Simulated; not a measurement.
# Band gap of MoSi2N4/MoSi2N4 (MoSi2N4 type bilayer) from density functionals to GW

Wanted: a ladder of band gaps for MoSi2N4/MoSi2N4 (MoSi2N4 type bilayer), from density functionals to G0W0.

Main program and level: unnamed code; density functionals, hybrids and G0W0, plane waves, PAW.

### 1. Set-up

The cell holds 14 atoms: 2 Mo, 8 N and 4 Si. Cell: a = 2.894 Å, b = 2.894 Å, c = 56.700 Å, α = 90.0°, β = 90.0°, γ = 120.0°. Regions: layer 1 (MoSi2N4), 7 atoms (1 Mo, 4 N and 2 Si); layer 2 (MoSi2N4), 7 atoms (1 Mo, 4 N and 2 Si). Vacuum lies along c.

Coordinates:

```xyz
14
Lattice="2.8945 0.0000 0.0000 -1.4472 2.5067 0.0000 0.0000 0.0000 56.7000" Properties=species:S:1:pos:R:3
Mo    0.0000    0.0000   23.4621
N     0.0000    1.6711   24.7044
N     0.0000    1.6711   22.2191
Si    0.0000    1.6711   26.4434
Si    0.0000    1.6711   20.4791
N     1.4472    0.8356   26.9460
N     1.4472    0.8356   19.9687
Mo    0.0000    0.0000   33.2379
N     1.4472    0.8356   34.4809
N     1.4472    0.8356   31.9956
Si    1.4472    0.8356   36.2209
Si    1.4472    0.8356   30.2566
N     0.0000    1.6711   36.7313
N     0.0000    1.6711   29.7540
```

The structure was relaxed with PBE-D3(BJ). At the settings of the band run the largest force is still 0.13 eV/Å. The runs that relaxed it are not among those shown. The Coulomb interaction is cut off across the vacuum.

The logs state that the PAW files were generated under PBE.

### 2. PBE on the 9×9×1 mesh

Levels along a band path and on the mesh show where this functional puts the band edges.

This step: DFT, PBE, plane waves, PAW; PAW set soft_1.

Input file input.yaml:

```yaml
crystal:
  lattice:
    - [2.8944902083, 0.0, 0.0]
    - [-1.4472451041, 2.5067020514, 0.0]
    - [0.0, 0.0, 56.7]
  atoms:
    - { symbol: Mo, position: [0.0, 0.0, 0.4137932901] }
    - { symbol: "N", position: [0.3333333333, 0.6666666667, 0.4357039036] }
    - { symbol: "N", position: [0.3333333333, 0.6666666667, 0.3918716826] }
    - { symbol: Si, position: [0.3333333333, 0.6666666667, 0.4663730812] }
    - { symbol: Si, position: [0.3333333333, 0.6666666667, 0.3611838387] }
    - { symbol: "N", position: [0.6666666667, 0.3333333333, 0.4752382644] }
    - { symbol: "N", position: [0.6666666667, 0.3333333333, 0.3521819916] }
    - { symbol: Mo, position: [0.0, 0.0, 0.5862067099] }
    - { symbol: "N", position: [0.6666666667, 0.3333333333, 0.6081283174] }
    - { symbol: "N", position: [0.6666666667, 0.3333333333, 0.5642960964] }
    - { symbol: Si, position: [0.6666666667, 0.3333333333, 0.6388161613] }
    - { symbol: Si, position: [0.6666666667, 0.3333333333, 0.5336269188] }
    - { symbol: "N", position: [0.3333333333, 0.6666666667, 0.6478180084] }
    - { symbol: "N", position: [0.3333333333, 0.6666666667, 0.5247617356] }
  periodic: [true, true, false]
kpoints:
  mp_grid: { grid: [9, 9, 1] }
  band_path:
    path:
      - [0, 0, 0]
      - [0.5, 0, 0]
      - [0.3333333333333, 0.3333333333333, 0]
      - [0, 0, 0]
    npoints: 10
hamiltonian:
  xc: pbe
  pseudopotentials: { kind: paw, paw: { folder: soft_1 } }
scf:
  occupations: { method: fermi_dirac, width: 0.02 }
  n_extra_bands: 8
output:
  eigenvalues: true
  forces: true
  stress: true
  write_density: true
  write_potential: true
  elf: true
  volumetric_format: npy
```

Run with:

```bash
$ dft run input.yaml --threads 8 --pin off --max-ram 17510MiB --backend cpu --events-out ev --progress --plain --runs-dir out
```

Numbers of over 12 decimals in the logs are rounded to 6 here.

Log:

```text
scf.n_extra_bands = 8 over 42 filled bands (N_el = 84.0): the run solves 50 bands
Engine: dft, aarch64-unknown-linux-gnu
Pseudopotentials: kind: paw
Pseudopotential: Mo, paw, valence charge 14, recommended cutoff 420 eV (normal), soft_1/Mo.paw
Pseudopotential: N, paw, valence charge 5, recommended cutoff 420 eV (normal), soft_1/N.paw
Pseudopotential: Si, paw, valence charge 4, recommended cutoff 420 eV (normal), soft_1/Si.paw
Functional definition: PBE
  parameter kappa = 0.804
  parameter beta = 0.066725
  exchange = pbe_x(kappa = kappa, mu = beta*pi^2/3)
  correlation = pbe_c(beta = beta)
Crystal: 14 atoms, lattice volume = 411.394 Å³
Basis set: ecut = 420 eV, 8049 PW (Γ), exchange–correlation on 40×40×768 points (8 copies of the dense FFT grid, shifted against one another)
Bands: 50, of which v1, the nominal top of the filled ones, is band 42 counted from 1 (41 counted from 0)
Symmetry: 12 space group operations
Space group: P-3m1 (ITA 164), of the structure as read, at distance tolerance 7.4e-5 Å
k-points: 12 of 81
Non-local potential: Mo, projectors of the file, l = 0: 3, l = 1: 2, l = 2: 2, l = 3: 1
Non-local potential: N, projectors of the file, l = 0: 2, l = 1: 2, l = 2: 1
Non-local potential: Si, projectors of the file, l = 0: 2, l = 1: 2, l = 2: 1
PAW form: soft (Blöchl's): semilocal exchange-correlation on the pseudo side does not see the compensation charge
PAW one-centre angular grid: Mo, 590 points (default); XC on 64 Gauss nodes
PAW one-centre angular grid: N, 110 points (default); XC on 64 Gauss nodes
PAW one-centre angular grid: Si, 110 points (default); XC on 64 Gauss nodes
Initial density: superposition of atomic densities (neutral atoms: chi_scale 0, normalization atom)
Initial wavefunctions: pseudopotential atomic-orbital guess
Functional: x = pbe(κ = 0.804, μ = 0.219515), c = pbe(β = 0.066725)
SCF iter   1: F=—  HF=-15559.622330 eV  |F-HF|=—  |Δ(HF+E_count)|=         —  Δρ=1.23e-1  dr2=7.30e1  ethr=3.10e-3  ⟨swp⟩=14.2  Hψ=4723  notcnv=0
preconditioner: auto → Resta (q_TF=auto, 2.094 Å⁻¹)  ε∞=2.4  [insulator: Δε(μ)=1.955 eV  Ē_g=12.990 eV  σ=0.020 eV  W_gap=1.00  n_scr=36 (ndim 8)  ℏωp=15.1 eV  f_vac=0.641  D(μ)=0.00/eV (n_scr^D=0)  ε∞_Penn≈2.4  vacuum switching on, ρ_ref=1.2e-2 e/Å³]
SCF iter   2: F=—  HF=-15544.175150 eV  |F-HF|=—  |Δ(HF+E_count)|=    1.54e1  Δρ=6.79e-2  dr2=2.77e1  ethr=3.10e-3  ⟨swp⟩=6.8  Hψ=2462  notcnv=0  defer=22
SCF iter   3: F=—  HF=-15540.611478 eV  |F-HF|=—  |Δ(HF+E_count)|=    3.56e0  Δρ=2.53e-2  dr2=2.64e0  ethr=3.10e-3  ⟨swp⟩=5.2  Hψ=1714  notcnv=0  defer=27
SCF iter   4: F=—  HF=-15540.152132 eV  |F-HF|=—  |Δ(HF+E_count)|=   4.59e-1  Δρ=1.09e-2  dr2=2.91e-1  ethr=3.10e-3  ⟨swp⟩=3.0  Hψ=965  notcnv=0  defer=30
SCF iter   5: F=—  HF=-15540.198511 eV  |F-HF|=—  |Δ(HF+E_count)|=   4.64e-2  Δρ=4.82e-3  dr2=1.39e-1  ethr=3.46e-4  ⟨swp⟩=3.7  Hψ=1354  notcnv=0  defer=30
SCF iter   6: F=—  HF=-15540.179226 eV  |F-HF|=—  |Δ(HF+E_count)|=   1.93e-2  Δρ=2.47e-3  dr2=3.61e-2  ethr=1.66e-4  ⟨swp⟩=4.2  Hψ=1115  notcnv=0  defer=30
SCF iter   7: F=—  HF=-15540.177524 eV  |F-HF|=—  |Δ(HF+E_count)|=   1.70e-3  Δρ=1.08e-3  dr2=1.56e-2  ethr=4.29e-5  ⟨swp⟩=4.2  Hψ=1576  notcnv=0  defer=30
SCF iter   8: F=—  HF=-15540.175735 eV  |F-HF|=—  |Δ(HF+E_count)|=   1.79e-3  Δρ=5.20e-4  dr2=1.79e-3  ethr=1.86e-5  ⟨swp⟩=3.8  Hψ=1104  notcnv=0  defer=30
SCF iter   9: F=—  HF=-15540.175565 eV  |F-HF|=—  |Δ(HF+E_count)|=   1.70e-4  Δρ=9.40e-5  dr2=4.69e-5  ethr=2.13e-6  ⟨swp⟩=3.5  Hψ=1412  notcnv=0  defer=30
SCF iter  10: F=—  HF=-15540.176013 eV  |F-HF|=—  |Δ(HF+E_count)|=   4.48e-4  Δρ=3.41e-5  dr2=5.20e-6  ethr=5.59e-8  ⟨swp⟩=3.8  Hψ=1526  notcnv=0  defer=30
SCF iter  11: F=—  HF=-15540.176013 eV  |F-HF|=—  |Δ(HF+E_count)|=   5.34e-7  Δρ=9.58e-6  dr2=4.31e-7  ethr=6.19e-9  ⟨swp⟩=3.1  Hψ=1323  notcnv=0  defer=30
SCF iter  12: F=-15540.176013 eV  HF=-15540.176013 eV  |F-HF|=6.70e-9  |Δ(HF+E_count)|=   1.95e-8  Δρ=3.37e-6  dr2=3.14e-8  ethr=1.19e-10  ⟨swp⟩=32.3  Hψ=8626  notcnv=0
SCF 1 converged in 12 iterations: F = -15540.176013 eV  dr2 = 3.14e-8
[...]
NSCF: frozen V_eff on 31 k-points
WARN: The output density's exchange-correlation potential varies sharply where the density is thin. Do not read a vacuum level from v_tot or v_xc, or from such a field of the output density. On a cell that repeats whose density bears no net charge and no dipole along the vacuum's axis use v_es (v_loc + v_h of the components); under efield.dipole_correction with no amplitude use v_es + v_field, which holds any externa [...]
SCF converged after 12 iterations
Free energy (F): -15540.176013 eV
Harris-Foulkes:  -15540.176013 eV  (|F-HF|=6.70e-9)
Internal energy: -15540.176013 eV  (E = F + TS)
E sigma→0 (E₀):  -15540.176013 eV
Fermi energy:    -4.466833 eV
--- Per-component energies (eV) ---
  E_band       = -1630.061265
  E_kinetic    = 2075.584343
  E_local      = -705817.623792  (includes V_loc(G=0)·N_el)
  E_nonlocal   = 656.465034
  E_hartree    = 351595.129832
  E_xc         = -1064.209250
  E_vxc        = -1247.228972  (∫ρ·V_xc dr)
  E_paw        = -9494.537199  (= ΣΔE_a)
  E_vpaw       = -487.507527  (= ΣTr[D̂ρ^β])
  E_aug_tail   = 0.007219  (compensation charges beyond the density's cutoff)
  E_ewald      = 346509.007801
  E_smearing   = -0.000000  (= −TS)
  E_closure    = -0.000000  (closes the sum)
  Σ components = -15540.176013   (vs F -15540.176013, Δ=0.00e0)
--- Forces (eV/Å), atoms counted from 1 ---
  atom   1  Mo     0.00000000     0.00000000    -0.01985490
  atom   2  N      0.00000000     0.00000000     0.00767744
  atom   3  N      0.00000000     0.00000000    -0.01873878
  atom   4  Si     0.00000000     0.00000000     0.01727557
  atom   5  Si     0.00000000     0.00000000    -0.12970929
  atom   6  N      0.00000000    -0.00000000     0.01265795
  atom   7  N      0.00000000    -0.00000000    -0.06787196
  atom   8  Mo    -0.00000000    -0.00000000     0.01985490
  atom   9  N      0.00000000    -0.00000000     0.01873878
  atom  10  N     -0.00000000    -0.00000000    -0.00767744
  atom  11  Si    -0.00000000    -0.00000000     0.12970929
  atom  12  Si     0.00000000    -0.00000000    -0.01727557
  atom  13  N     -0.00000000     0.00000000     0.06787196
  atom  14  N     -0.00000000     0.00000000    -0.01265795
  max |Σ_I F_I| component: 8.33e-17 eV/Å
--- 2D stress c σ (N/m, compression-positive) ---
        9.102932       0.000000       0.000000
        0.000000       9.102932       0.000000
        0.000000       0.000000       0.000000
  P = ½ c Tr σ = 9.1029 N/m
--- Band table (eV; the first three rows and the last of 12) ---
  k-point 0: bands = [... 38 lower, -7.9052, -7.3427, -5.4098, -5.3034, -2.5616, -2.5616, -2.5607, -2.5607, ... 4 higher]
  k-point 1: bands = [... 38 lower, -7.6016, -7.2954, -5.6433, -5.5979, -2.7530, -2.6793, -2.6021, -2.6019, ... 4 higher]
  k-point 2: bands = [... 38 lower, -7.7464, -7.4078, -6.3456, -6.3283, -2.6755, -2.6541, -2.6526, -2.5838, ... 4 higher]
  k-point 11: bands = [... 38 lower, -7.6259, -7.6259, -5.7037, -5.7037, -3.6026, -3.6026, -1.2776, -1.2776, ... 4 higher]
```

Elapsed: 6.3 s, on 8 threads of Arm Neoverse V2, shared host; peak memory 1.4 GiB.

In the SCF lines HF is the Harris–Foulkes energy and dr2 the Hartree energy of the density residual, in eV; the loop may stop once dr2 is under the threshold and the program's other checks hold. Hψ counts applications of the Hamiltonian.

This step gave:

- filled bands: 42
- gap: 1.701 eV
- valence top at: Γ
- conduction bottom at: K
- least direct gap: 2.101 eV
- cell height: 56.70 Å
- thickness between outer atoms: 16.76 Å
- ionisation potential (top face): 5.303 eV
- electron affinity (top face): 3.602 eV

Over mesh and path the gap is 1.701 eV, from k = Γ to k = (0.333, 0.333, 0.000). The least direct gap found is 2.101 eV, at k = (0.333, 0.333, 0.000). The program's warnings for this run: xc potential rough in thin density.

### 3. PBE+SOC on the 9×9×1 mesh

This run has two-component orbitals with spin-orbit coupling.

This step: DFT, PBE with spin-orbit coupling, plane waves, PAW; PAW set soft_1.

Edit input.yaml of step 2 so:

```diff
@@ -24,14 +24,13 @@
   band_path:
-    path:
-      - [0, 0, 0]
-      - [0.5, 0, 0]
-      - [0.3333333333333, 0.3333333333333, 0]
-      - [0, 0, 0]
-    npoints: 10
+    path: [[0.0, 0.0, 0.0], [0.5, 0.0, 0.0], [0.3333333333, 0.3333333333, 0.0]]
+    npoints: 1
 hamiltonian:
   xc: pbe
-  pseudopotentials: { kind: paw, paw: { folder: soft_1 } }
+  pseudopotentials: { kind: paw_fr, paw: { folder: soft_1 } }
 scf:
-  occupations: { method: fermi_dirac, width: 0.02 }
-  n_extra_bands: 8
+  occupations: { method: fixed }
+  n_extra_bands: 16
+magnetization:
+  noncollinear: true
+  spin_orbit: true
 output:
```

Log:

```text
[...]
non-collinear run that drives no moment, with spin-orbit: no starting moment large enough to seed its density (crystal.atoms[].spin), no starting occupations that ask for one, no magnetisation constraint and no magnetic field, so the semilocal B_xc is pinned to zero
Crystal: 14 atoms, lattice volume = 411.394 Å³
Basis set: ecut = 420 eV, 8049 PW (Γ), exchange–correlation on 40×40×768 points (8 copies of the dense FFT grid, shifted against one another)
Bands: 100, of which v1, the nominal top of the filled ones, is band 84 counted from 1 (83 counted from 0)
Symmetry: 12 space group operations + 12 with time reversal
[...]
k-points: 12 of 81
Projection manifold: j_resolved (fully-relativistic pseudo-atomic orbitals)
[...]
atom  10  N      0.00000000    -0.00000000    -0.00774508
  atom  11  Si    -0.00000000    -0.00000000     0.12944056
  atom  12  Si    -0.00000000    -0.00000000    -0.01694088
  atom  13  N     -0.00000000     0.00000000     0.06783200
  atom  14  N      0.00000000     0.00000000    -0.01263526
  max |Σ_I F_I| component: 3.24e-17 eV/Å
--- 2D stress c σ (N/m, compression-positive) ---
        9.092637       0.000000       0.000000
        0.000000       9.092637       0.000000
        0.000000       0.000000       0.000000
  P = ½ c Tr σ = 9.0926 N/m
--- Band table (eV; the first three rows and the last of 12) ---
  k-point 0: bands = [... 80 lower, -5.4093, -5.4093, -5.3030, -5.3030, -2.6104, -2.6104, -2.6097, -2.6097, ... 12 higher]
  k-point 1: bands = [... 80 lower, -5.6426, -5.6426, -5.5972, -5.5972, -2.7674, -2.7674, -2.7023, -2.7023, ... 12 higher]
  k-point 2: bands = [... 80 lower, -6.3444, -6.3444, -6.3271, -6.3271, -2.7114, -2.7114, -2.6763, -2.6763, ... 12 higher]
  k-point 11: bands = [... 80 lower, -5.7676, -5.7676, -5.6378, -5.6378, -3.6049, -3.6049, -3.6020, -3.6020, ... 12 higher]
[key lines of the parts left out:]
SCF converged after 12 iterations
Magnetization: |M| = 0.0000 μB,  M = (+0.0000, +0.0000, +0.0000) μB
Free energy (F): -15542.525322 eV
Fermi energy:    -5.303001 eV
```

It took 40 s on 8 threads; peak memory 4.6 GiB; 5.1 min of CPU time.

This step gave:

- gap: 1.698 eV
- valence top at: Γ
- conduction bottom at: K
- least direct gap: 2.033 eV
- cell height: 56.70 Å
- thickness between outer atoms: 16.76 Å
- ionisation potential (top face): 5.303 eV
- electron affinity (top face): 3.605 eV

Over mesh and listed points the gap is 1.698 eV, from k = Γ to k = (0.333, 0.333, 0.000). The least direct gap found is 2.033 eV, at k = (0.333, 0.333, 0.000). PBE+SOC against PBE: 1.698 − 1.701 = −0.003 eV, with the same mesh, set of files (read in its fully relativistic form for the spin-orbit run) and cutoff, and both edges at the same k points. The spin-orbit run sees mesh and listed points alone, so its gap is an upper bound: the coupling can move an edge off these points, and the change over the zone, its sign included where it is small, is not known. The program's warnings for this run: xc potential rough in thin density.

### 4. HSE06 on the 6×6×1 mesh

HSE06 mixes in a quarter of exact exchange at short range.

This step: DFT, HSE06, plane waves, PAW; PAW set soft_1.

Edit input.yaml of step 3 so:

```diff
@@ -22,3 +22,3 @@
 kpoints:
-  mp_grid: { grid: [9, 9, 1] }
+  mp_grid: { grid: [6, 6, 1] }
   band_path:
@@ -27,17 +27,8 @@
 hamiltonian:
-  xc: pbe
-  pseudopotentials: { kind: paw_fr, paw: { folder: soft_1 } }
+  xc: hse06
+  pseudopotentials: { kind: paw, paw: { folder: soft_1 } }
 scf:
   occupations: { method: fixed }
-  n_extra_bands: 16
-magnetization:
-  noncollinear: true
-  spin_orbit: true
+  n_extra_bands: 8
 output:
   eigenvalues: true
-  forces: true
-  stress: true
-  write_density: true
-  write_potential: true
-  elf: true
-  volumetric_format: npy
```

Log:

```text
[...]
davidson cushion auto → on  (no smearing: the cushion is to keep the highest requested band from converging to the state above it; pin scf.eigensolver.cushion to override)
Crystal: 14 atoms, lattice volume = 411.394 Å³
Basis set: ecut = 420 eV, 8049 PW (Γ)
Bands: 50, of which v1, the nominal top of the filled ones, is band 42 counted from 1 (41 counted from 0)
Symmetry: 12 space group operations
[...]
k-points: 7 of 36
[...]
k-point 0: bands = [... 38 lower, -8.8078, -8.2864, -6.0032, -5.9012, -2.2584, -2.2584, -2.2576, -2.2576, ... 4 higher]
  k-point 1: bands = [... 38 lower, -8.6019, -8.3052, -6.6464, -6.6277, -2.4663, -2.3749, -2.3544, -2.3536, ... 4 higher]
  k-point 2: bands = [... 38 lower, -8.6628, -8.3113, -7.3743, -7.3159, -2.2607, -2.2545, -2.2523, -2.1659, ... 4 higher]
  k-point 6: bands = [... 38 lower, -8.6143, -8.6143, -6.2320, -6.2320, -3.6372, -3.6372, -0.8220, -0.8220, ... 4 higher]
  the weakly bound empty levels are not read free of the cell's end (exact_exchange)
[key lines of the parts left out:]
Free energy (F): -15545.816708 eV
Fermi energy:    -5.901169 eV
```

Elapsed: 64 s, on 8 threads; peak memory 6.9 GiB; 7.7 min of CPU time.

This step gave:

```yaml
gap: 2.264 eV
valence_top_at: Γ
conduction_bottom_at: K
least_direct_gap: 2.595 eV
ionisation_potential_top_face: 5.901 eV
electron_affinity_top_face: 3.637 eV
exact_exchange_fraction: 0.25
```

Over mesh and listed points the gap is 2.264 eV, from k = Γ to k = (0.333, 0.333, 0.000). The least direct gap found is 2.595 eV, at k = (0.333, 0.333, 0.000). HSE06 against PBE: 2.264 − 1.701 = +0.563 eV. The runs also differ in mesh (9×9×1 and 6×6×1), so how much of this comes from the functional alone is not known. The program's warnings for this run: metallic iterate.

[end of part 1 of 2]

[Paths, hosts, dates, memory and timing lines, banners, echoed tables and standing remarks are left out of the program output.]

[Logs are printed without paths, hosts, clocks, repeated set-up lines and the standing remarks that a program may print on its own settings, such as how far it seeks lower states.]

[Runs of the session that timed out or met a known fault of the program may be left out.]

[Cells called generated may have been cut or substituted from an entry of the Crystallography Open Database or the Materials Project.]

[Hosts, paths, dates, database ids (printed as entryN), source tags and the programs' standing remarks are cut or masked in the printed files.]
